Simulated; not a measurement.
# Amorphous Al2O3: valence band and core levels, part 6 of 7

How wide do site differences make the core lines of amorphous Al2O3?

DFT, PBEsol, plane-wave PAW, scalar-relativistic; PAW set soft_1.

So far. Step 5 (Dynamics at 300 K): Beyond half the shortest lattice vector, 3.6 Å, g(r) counts periodic images.

## Step 7: Valence states (continued)

The DOS has structure finer than the step of the table below, so its rows give means over 1 eV, whole bins alone (the curve runs from -21.2 to 9.42 eV). Peaks (eV: height): total -17.2: 23.5, -5.0: 18.7, -1.3: 24.9, 7.9: 15.5; O 2p -5.0: 14.4, -1.3: 23.7; Al 3p -17.2: 3.84, -5.0: 2.78, 7.4: 7.84; Al 3s -19.0: 1.42, -6.4: 1.96, 5.9: 1.22, 8.0: 2.97; O 2s -17.2: 19.0, -15.8: 5.25.

Table of DOS by E, zero at the valence-band maximum; means over each step; values in states/eV/cell:

```
E (eV)    total     O 2p    Al 3p    Al 3s     O 2s
   -20  0.00870   5.6e-5   4.0e-4  0.00282  0.00540
   -19     5.07   0.0504    0.972    0.836     3.19
   -18     14.6    0.128     2.91    0.943     10.5
   -17     16.7   0.0903     2.55    0.373     13.6
   -16     5.62   0.0424    0.719    0.195     4.64
   -15   0.0710   6.6e-4   0.0105  0.00284   0.0568
   -14        0        0        0        0        0
   -13        0        0        0        0        0
   -12        0        0        0        0        0
   -11        0        0        0        0        0
   -10        0        0        0        0        0
    -9        0        0        0        0        0
    -8   4.2e-5   3.1e-5        0   8.0e-6        0
    -7     5.40     3.97    0.416    0.888    0.103
    -6     13.0     9.69     1.22     1.65    0.373
    -5     16.5     12.7     2.31    0.908    0.464
    -4     18.7     15.4     2.18    0.525    0.393
    -3     22.7     20.0     1.83    0.314    0.318
    -2     23.1     21.5    0.975    0.140    0.239
    -1     20.7     19.7    0.513   0.0621    0.144
     0     5.85     5.56    0.152   0.0133   0.0465
     1        0        0        0        0        0
     2        0        0        0        0        0
     3   0.0742   7.5e-4  0.00297   0.0451   0.0229
     4    0.186  0.00302  0.00941    0.110   0.0567
     5     1.85    0.255    0.552    0.516    0.452
     6     4.71    0.756     1.92    0.872    0.888
     7     10.7     1.48     5.46     1.45     1.25
     8     14.3     1.88     6.80     2.47     1.35
```

Sums over each group's atoms; a table of it gives point samples, which can step over narrow peaks. Table of DOS of the group by E, zero at the valence-band maximum; values in states/eV:

```
E (eV)  O: O 2p  Al: Al 3p  Al: Al 3s  O: O 2s
   -20        0          0          0        0
   -18    0.144       3.19       1.12     11.6
   -16   0.0209      0.301     0.0733     2.02
   -14        0          0          0        0
   -12        0          0          0        0
   -10        0          0          0        0
    -8        0          0          0        0
    -6     9.68       1.16       1.73    0.372
    -4     15.1       2.15      0.530    0.395
    -2     21.2      0.950      0.131    0.236
     0     6.37      0.154     0.0150   0.0468
     2        0          0          0        0
     4   1.2e-4     4.8e-4    0.00733  0.00372
     6    0.823       1.94      0.999     1.03
     8     1.93       6.67       2.80     1.38
```

Simulated valence spectra by photon energy, shown to 13 eV, since a deeper line would dwarf them at some energies; the 100 % can be that line's tail at the edge; this run's widths, added to any smearing of the DOS itself: Gaussian 0.45 eV, Lorentzian 0.1 eV plus 0.05 an eV of depth. The intensity by binding energy, zero at the valence-band maximum; values in % of the maximum within 13 eV:

```
binding energy (eV)  21.2 eV  100 eV  250 eV  1486.7 eV  5950 eV
               -1.0     1.79    1.88    2.05       2.89     2.23
               -0.5     4.43    4.52    4.69       5.12     3.21
                0.0     29.5    29.6    29.6       25.1     11.1
                0.5     57.9    57.9    57.9       48.3     20.7
                1.0     88.8    88.7    88.4       72.2     30.0
                1.5     99.8    99.8    99.9       84.0     36.8
                2.0     94.2    94.7    95.6       85.7     42.0
                2.5     92.1    93.1    95.0       91.4     49.9
                3.0     86.9    88.4    91.1       93.1     55.2
                3.5     77.7    79.7    83.1       92.1     60.1
                4.0     67.2    69.6    74.0       91.6     66.8
                4.5     60.1    62.9    68.1       92.6     73.3
                5.0     55.7    58.8    64.8       98.1     84.9
                5.5     47.5    50.5    56.7       98.0     94.2
                6.0     41.7    44.4    50.4       95.9     99.6
                6.5     35.1    37.3    42.4       83.9     90.4
                7.0     18.4    19.7    22.5       46.1     50.5
                7.5     5.87    6.43    7.64       16.8     18.0
                8.0     2.60    3.01    3.85       9.64     10.1
                8.5     1.61    2.01    2.79       7.97     8.38
                9.0     1.14    1.55    2.35       7.59     8.01
                9.5    0.865    1.31    2.17       7.75     8.24
               10.0    0.685    1.18    2.14       8.29     8.85
               10.5    0.560    1.12    2.20       9.14     9.81
               11.0    0.468    1.12    2.36       10.4     11.1
               11.5        -    1.16    2.62       12.0     13.0
               12.0        -    1.26    3.01       14.2     15.4
               12.5        -    1.42    3.57       17.3     18.8
```

Maxima picked by a test of local sharpness, so broad peaks and shoulders can be missing; peaks within 0.45 eV of a curve's cut are left out. Valence peaks, by row:

```
photon energy (eV)  binding energy (eV)  height (% of the maximum within 13 eV)  main shell  its share (%)
              21.2                1.452                                     100        O 2p          99.91
               100                 17.3                                   51.21        O 2s          95.38
               100                1.452                                     100        O 2p          98.43
               250                 17.3                                   149.1        O 2s          96.81
               250                2.602                                   95.14        O 2p          92.41
               250                1.452                                     100        O 2p          95.79
              1487                 17.3                                   773.5        O 2s          97.63
              1487                5.202                                     100        O 2s          34.38
              1487                2.802                                   93.83        O 2p          61.18
              5950                 17.3                                   840.9        O 2s          97.31
              5950                6.102                                     100       Al 3s          64.49
```

Shapes are the site's partial DOS without matrix elements, which overweights lines from ligand s bands. Intensity against emission energy less the core level's binding energy, zero at the valence-band maximum; read off at these points; 7 of 9 lines; values in % of the unpolarised maximum:

```
emission energy less the core level's binding energy (eV)  Al K-beta  Al K-beta, E along x  Al K-beta, E along y  Al K-beta, E along z  Al L2,3    O K  O K, E along x
                                                    -21.0       7.38                  7.38                  8.03                  6.75     3.22  0.110           0.107
                                                    -20.0       16.7                  16.8                  18.2                  15.2     9.73  0.159           0.149
                                                    -19.0       48.6                  49.1                  53.2                  43.5     38.0  0.328           0.295
                                                    -18.0       92.5                  91.9                   102                  83.5     44.7  0.529           0.481
                                                    -17.6       99.9                  98.1                   109                  92.3     37.8  0.547           0.497
                                                    -17.5       99.7                  97.8                   109                  92.7     35.5  0.544           0.497
                                                    -17.0       86.3                  84.6                  91.7                  82.4     25.4  0.491           0.475
                                                    -16.0       41.2                  39.8                  44.2                  39.6     12.7  0.354           0.337
                                                    -15.0       15.5                  14.3                  17.7                  14.5     4.09  0.266           0.254
                                                    -14.0       7.06                  6.75                  7.77                  6.66     1.81  0.276           0.275
                                                    -13.0       4.39                  4.27                  4.74                  4.16     1.19  0.330           0.332
                                                    -12.0       3.30                  3.24                  3.50                  3.14    0.969  0.420           0.423
                                                    -11.0       2.89                  2.87                  3.03                  2.78    0.945  0.566           0.571
                                                    -10.0       3.00                  3.00                  3.09                  2.89     1.13  0.821           0.829
                                                     -9.0       3.80                  3.86                  3.88                  3.67     1.76   1.35            1.37
                                                     -8.0       6.76                  6.93                  6.90                  6.45     4.53   3.04            3.09
                                                     -7.0       24.6                  25.7                  25.6                  22.7     52.1   18.8            19.2
                                                     -6.0       57.2                  60.9                  59.6                  51.1     95.5   41.7            41.8
                                                     -5.0       94.9                  94.9                  94.5                  95.1     56.9   55.9            55.3
                                                     -4.9       96.8                  96.2                  95.4                  98.8     52.7   56.9            56.7
                                                     -4.8       98.1                  96.9                  95.5                   102     49.0   57.8            58.3
                                                     -4.6       99.2                  96.6                  93.6                   107     43.8   59.7            62.1
                                                     -4.0       95.9                  91.3                  83.5                   113     34.2   68.2            73.5
                                                     -3.0       81.8                  82.9                  74.0                  88.6     21.1   87.7            88.5
                                                     -2.0       49.7                  51.5                  45.5                  51.9     9.84   95.3            93.6
                                                     -1.0       27.8                  28.9                  25.1                  29.3     4.83   88.7            76.7
                                                      0.0       11.2                  12.7                  10.4                  10.5     1.46   30.2            36.9
                                                      1.0       2.96                  3.08                  2.76                  3.03    0.380   2.45            2.49
```

Shapes are the site's partial DOS without matrix elements, which overweights lines from ligand s bands. Emission peaks, by row:

```
                line  energy (eV)  height (%)
           Al K-beta       -17.55         100
           Al K-beta       -4.552       99.25
Al K-beta, E along x        -17.6       98.24
Al K-beta, E along x       -4.752       97.06
Al K-beta, E along y        -17.6       109.3
Al K-beta, E along y       -4.852       95.66
Al K-beta, E along z        -17.5       92.82
Al K-beta, E along z       -4.102       113.1
             Al L2,3        -18.3       46.12
             Al L2,3       -6.252         100
                 O K       -1.452         100
      O K, E along x       -2.502       94.81
      O K, E along x       -1.652       95.77
      O K, E along y       -2.602       96.25
      O K, E along z       -1.302       114.2
```

Valence density in the ac plane at fractional y = 0.316, with atoms of Al and O within 0.2 Å of it. It is the smooth field of the valence electrons, not physical close to the nuclei.

Ten steps, logarithmic in the rise over the least value, from '0' (0.0 e/Å³) to '9' (6.8 e/Å³), each cell a mean:
```
24565321111110000001
12233223221000000000
00111245531000000000
00012368753100011211
10012479974100023332
11112479963100123432
22111356642000123443
12111233321000013332
12211111100000112211
12221100000001233211
23322100000024665321
23322100000136897432
22221000001247998532
22110000011246887432
22111000122334565322
22322101234433333211
34554211346543222111
46886422356643222112
47998522345542111112
36887422233321111112
```
Columns run along a (7.3 Å), rows up along c (7.3 Å). Atoms in or near the plane, at fractional coordinates: Al at (0.92, 0.16), Al at (0.96, 0.54), O at (0.74, 0.36), O at (0.38, 0.75), O at (0.14, 0.06).

ELF in the ac plane at fractional y = 0.316, with atoms of Al and O within 0.2 Å of it. It is the smooth field of the valence electrons, not physical close to the nuclei.

Ten even steps from '0' (0.01) to '9' (0.83), each cell a mean:
```
58998510111210000001
14553124310000000000
00111368863000001110
00002699996200135531
00002796798300267752
11002797898300368873
11101589986100268873
01100256652000025630
00110012210000012100
01322100000013554200
02443100000148999610
12333100000279889831
11121000000279659721
11000000001269889721
10000000123226898511
12343100267622354100
37887401589962111000
79989721589982111000
99769831479962012103
89889821256641011103
```
Columns run along a (7.3 Å), rows up along c (7.3 Å). Atoms in or near the plane, at fractional coordinates: Al at (0.92, 0.16), Al at (0.96, 0.54), O at (0.74, 0.36), O at (0.38, 0.75), O at (0.14, 0.06).

Electrostatic potential energy in the ac plane at fractional y = 0.316, with atoms of Al and O within 0.2 Å of it. With pseudopotentials it is smooth inside the atoms' cores, unlike the true potential.

Values in eV, 11 rows by 16 columns, each cell a mean:
```
 11   9   3   5   3   1   4   8  11  12  12  12  11  10   9  10
 12  12  11   9   6   0  -4   6  11  12  13  13  13  13  13  12
 11  11  10   9   4 -23 -29 -14  11  13  13  13  13  12  11  11
  0   6   9   9   7  -5 -12   2  11  12  13  13  12   8   2  -1
 -3  -4   6   9   8   8   9  10  11  12  12  12   9   0  -4   6
 -4  -3   7  10  10   9  10  10  11  11  11   7   4   0  -6   3
  1   7  10  11  11  11  10  10   9   9  -1 -25 -27  -7   1  -2
  5   9  11  11  11  11  10   8   4   2  -2 -19 -21  -4   0   0
 -6   5   9  10  10  10   9   6  -2  -6  -2   3   2  -7  -1  -3
 -7 -10 -18  -7   8   8   8   4  -8  -3   4   6   1  -9   4   2
  2 -18 -29 -20   2   3   5   7   6   8  10  10   7   1  -4  -3
```
Columns run along a (7.3 Å; values clipped at the 3rd and 97th percentile), rows up along c (7.3 Å). Atoms in or near the plane, at fractional coordinates: Al at (0.92, 0.16), Al at (0.96, 0.54), O at (0.74, 0.36), O at (0.38, 0.75), O at (0.14, 0.06).

Recipe: projected DOS times atomic cross section and asymmetry factor (linear light, 30° from the polarisation), occupied states only, Fermi edge at 300 K, a Lorentzian width of 0.1 eV growing by 0.05 eV per eV of binding energy, and a resolution of 0.45 eV. Curves are cut 10 eV under the photon energy, above any shell that the free atom's threshold puts out of reach, or at the lower edge of the window: 11.2 eV at 21.2 eV, 21.2 eV at 100 eV, 21.2 eV at 250 eV, 21.2 eV at 1486.7 eV and 21.2 eV at 5950 eV. Matrix elements of the solid and inelastic losses aren't modelled, nor non-dipole terms, which matter above 3 keV.

Share of each shell in the spectrum's area (%), by photon energy:

```
shell  21.2 eV  100 eV  250 eV  1486.7 eV  5950 eV
Al 3s      0.3     1.0     2.0        6.1      9.6
Al 3p      0.1     1.6     2.2        1.2      0.4
 O 2s      0.0    24.2    48.0       82.2     87.7
 O 2p     99.5    73.2    47.8       10.4      2.3
```

Cross sections used, in Mb an electron:

```
shell  21.2 eV  100 eV  250 eV  1486.7 eV  5950 eV
Al 3s     0.15   0.053   0.012     3.5e-4   1.0e-5
Al 3p    0.070   0.040  0.0061     4.0e-5   3.1e-7
 O 2s        -    0.26   0.059     9.4e-4   1.8e-5
 O 2p      2.7    0.29   0.023     6.3e-5   3.1e-7
```

The largest force component on a free atom is 0.019 eV/Å, so the atoms are at rest for these settings too.

Wall times in the study that this comes from, which may hold more runs than are used here (PBEsol, 35 atoms), all on 8 threads of Arm Neoverse V1, shared host:

| run | formula | k-mesh | cutoff | runs | wall time |
| --- | --- | --- | --- | --- | --- |
| dynamics of 495 steps | Al2O3 | 1×1×1 | 320 eV | 1 | 5.3 min |
| dynamics of 396 steps | Al2O3 | 1×1×1 | 320 eV | 1 | 3.8 min |
| dynamics of 264 steps | Al2O3 | 1×1×1 | 320 eV | 1 | 2.8 min |
| relaxation of atoms | Al2O3 | 2×2×2 | 420 eV | 1 | 14 s |
| SCF and DOS | Al2O3 | 2×2×2 | 420 eV | 1 | 6.8 s |
| SCF | Al13SiO21 | 2×2×2 | 420 eV | 3 | 4.5 to 4.6 s each |
| SCF | Al14O20F | 2×2×2 | 420 eV | 3 | 4.6 to 5.8 s each |

(Continued in part 7 of 7.)

[Logs are printed without paths, hosts, clocks, repeated set-up lines and the standing remarks that a program may print on its own settings, such as how far it seeks lower states.]

[Hosts, paths, dates, database ids (printed as entryN), source tags and the programs' standing remarks are cut or masked in the printed files.]

[Maps of the electrostatic potential energy from the program leave out the sawtooth potential of an applied field or a dipole correction, so their vacuum need not be flat; work functions include it.]
